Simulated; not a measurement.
# What other settings do to the phonons of CdPbS3 (model cell, started as cubic perovskite with Pb in the octahedra)

Aim: a phonon run on CdPbS3 (model cell, started as cubic perovskite with Pb in the octahedra) at the usual settings, then tests of other inputs against it.

Main program and level: unnamed code; DFT r2SCAN, scalar-relativistic, plane waves, PAW; PAW set soft_1.

This is a report of a sequence of runs, with most program output left out.

The structure was built from a prototype and need not be the compound's stable phase.

**1. Set-up**

The structure is cubic, space group Pm-3m (No. 221). The conventional cell has a = 5.113 Å, b = 5.113 Å, c = 5.113 Å, α = 90.00°, β = 90.00°, γ = 90.00°. Nearest to Cd lie 12 S at 3.62 Å. Nearest to Pb lie 6 S at 2.56 Å. S has 2 Pb at 2.56 Å nearest. Farther neighbours and most contacts between anions are not listed.

**2. Zone-centre response**

The cell comes from relaxations at this level that are not shown. The zone centre comes first: it holds the modes that light can see, as far as symmetry allows. No field response is asked, since the mesh shows no gap.

input.yaml

```yaml
crystal:
  lattice:
    - [5.1126616353, 0.0, 0.0]
    - [0.0, 5.1126616353, 0.0]
    - [0.0, 0.0, 5.1126616353]
  atoms:
    - { symbol: Cd, position: [0.0, 0.0, 0.0] }
    - { symbol: Pb, position: [0.5, 0.5, 0.5] }
    - { symbol: S, position: [0.5, 0.5, 0.0] }
    - { symbol: S, position: [0.5, 0.0, 0.5] }
    - { symbol: S, position: [0.0, 0.5, 0.5] }
kpoints:
  mp_grid: { grid: [8, 8, 8] }
hamiltonian:
  xc: r2scan
  pseudopotentials: { kind: paw, paw: { folder: soft_1 } }
scf:
  occupations: { method: methfessel_paxton, width: 0.2 }
output:
  eigenvalues: true
phonons:
  method: dfpt
```

Run with:

```console
> dft run input.yaml --threads 4 --pin off --max-ram 16384MiB --backend cpu --events-out ev --progress --plain --runs-dir out
```

The job ended after 7.5 min (4 threads of Arm Neoverse V1, shared host; peak memory 4.1 GiB).

This step gave:

```yaml
volume_per_atom: 26.73 Å³
gap_on_the_k_mesh: 0 eV
sum_rule_residual_before_enforcement: 7.08e-4 eV/Å²
point_group: m-3m
highest_optical_mode_at_the_zone_centre_no_lo_to_term: 343.6 cm⁻¹
lowest_optical_zone_centre_mode: -192.1 cm⁻¹
```

Patterns of degenerate modes are one choice out of their space. The modes at Γ (shares of kinetic energy by element, %) (negative means imaginary):

| mode | frequency (cm⁻¹) | symmetry | Cd % | Pb % | S % |
| --- | --- | --- | --- | --- | --- |
| 1 | -192.1 | T2u | 0 | 0 | 100 |
| 2 | -192.1 | T2u | 0 | 0 | 100 |
| 3 | -192.1 | T2u | 0 | 0 | 100 |
| 4 | -131.7 | T1u | 31 | 1 | 68 |
| 5 | -131.7 | T1u | 31 | 1 | 68 |
| 6 | -131.7 | T1u | 31 | 1 | 68 |
| 7 | -8.9 | T1u | 42 | 42 | 17 |
| 8 | -8.9 | T1u | 42 | 42 | 17 |
| 9 | -8.9 | T1u | 42 | 42 | 17 |
| 10 | 0.0 | acoustic | 27 | 50 | 23 |
| 11 | 0.0 | acoustic | 27 | 50 | 23 |
| 12 | 0.0 | acoustic | 27 | 50 | 23 |
| 13 | 343.6 | T1u | 0 | 8 | 92 |
| 14 | 343.6 | T1u | 0 | 8 | 92 |
| 15 | 343.6 | T1u | 0 | 8 | 92 |

Displacements in mode 3 (-192.1 cm⁻¹), the largest set to 1:
```
Cd1  0.00  0.00  0.00
Pb2  0.00  0.00  0.00
S3   0.05 -0.36  0.00
S4  -0.05  0.00  1.00
S5   0.00  0.36 -1.00
```

Displacements in mode 14 (343.6 cm⁻¹), the largest set to 1:
```
Cd1  0.00  0.00 -0.01
Pb2  0.00 -0.02 -0.11
S3   0.00 -0.02  1.00
S4   0.00  0.15 -0.12
S5   0.00 -0.02 -0.12
```

Before it was imposed, the acoustic sum rule was missed by 7.1e-4 eV/Å². Small misses are needed for a sound result but don't prove that mesh and cutoff are converged. The lowest optical mode is imaginary, 192.1i cm⁻¹, so the energy falls along it.

**3. Response at finite wavevector**

Stability and thermal properties need the whole zone. Linear response on a 2×2×2 q mesh gives force constants as far as a supercell of that size would.

Edit input.yaml of step 2 so:

```diff
@@ -22 +22,8 @@
   method: dfpt
+  qmesh: [2, 2, 2]
+  temperatures: { t_max: 1000, t_step: 50 }
+  qpath:
+    path:
+      - [[0.0, 0.0, 0.0], [0.0, 0.5, 0.0], [0.5, 0.5, 0.0], [0.0, 0.0, 0.0], [0.5, 0.5, 0.5], [0.0, 0.5, 0.0]]
+      - [[0.5, 0.5, 0.5], [0.5, 0.5, 0.0]]
+    npoints: 10
```

It took 34 min on 4 threads; peak memory 4.1 GiB.

This step gave:

* lowest frequency on the path: -201.8 cm⁻¹
* highest frequency on the path or at a solved wavevector: 360.6 cm⁻¹
* lowest mode on the q mesh (acoustic modes at Γ apart): -201.8 cm⁻¹

Frequencies (cm⁻¹) solved at each irreducible wavevector; negative means imaginary. Frequencies by wavevector, by row:

| q in reciprocal lattice units | star | mode 1 | mode 2 | mode 3 | mode 4 | mode 13 | mode 14 | mode 15 |
| --- | --- | --- | --- | --- | --- | --- | --- | --- |
| 0 0 0 | 1 | -192.1 | -192.1 | -192.1 | -131.7 | 343.6 | 343.6 | 343.6 |
| 0 0 -0.5 | 3 | -201.8 | -157.5 | -141.3 | -141.3 | 303.7 | 345.6 | 345.6 |
| 0 -0.5 -0.5 | 3 | -192.2 | -168.1 | -168.1 | -127.1 | 286.5 | 328.4 | 346 |
| -0.5 -0.5 -0.5 | 1 | -195 | -195 | -195 | -113.9 | 287.1 | 287.1 | 360.6 |

Symmetry leaves 4 wavevectors to solve. The lowest mode among them, the acoustic zeros apart, lies at q = (0, 0, -0.5) and is imaginary, 201.8i cm⁻¹, so the energy falls along it.

**4. Test: a path without a q mesh**

The change under test: a path without a q mesh. Against the base run the input also has a cap on SCF iterations.

This step: DFT r2SCAN, scalar-relativistic, plane waves, PAW.

input.yaml, the sections that differ from step 3:

```yaml
scf:
  occupations: { method: methfessel_paxton, width: 0.2 }
  max_iter: 80
phonons:
  method: dfpt
  qpath: { path: [[0, 0, 0], [0.5, 0, 0]], npoints: 10 }
# crystal, kpoints, hamiltonian, output: as in step 3
```

Wall time 0.02 s (4 threads); peak memory 0.031 GiB.

The program refused the input before any cycle.

The program's message: “Error: invalid value for `phonons.qpath`: set with method: dfpt but no qmesh — the dispersion is interpolated from the force constants that qmesh's solves give; without qmesh the run has at most the z …”

The fault put into the input: a path without a q mesh.

**5. What came out**

```json
{
  "highest optical mode at the zone centre (no LO-TO term), base": "344 cm⁻¹",
  "lowest optical zone-centre mode, base": "-192 cm⁻¹"
}
```

In words: With a path without a q mesh the run was refused at the start: a path without a q mesh. The base run itself has imaginary modes: it ran to its end, but the structure is not a minimum. With no gap, or one that is small against the smearing, the frequencies hang on the k mesh and the smearing, most of all near Kohn anomalies. Spin-orbit coupling is left out, which can matter for the heavy elements here. A phonon run warned that its eigensolver left some bands unconverged in a pass. The starting cell was built on a prototype and not taken from a measurement, so the phase need not exist. These are harmonic frequencies at zero temperature: anharmonic shifts, linewidths and thermal expansion are left out.

[Logs are printed without paths, hosts, clocks, repeated set-up lines and the standing remarks that a program may print on its own settings, such as how far it seeks lower states.]

[Hosts, paths, dates, database ids (printed as entryN), source tags and the programs' standing remarks are cut or masked in the printed files.]
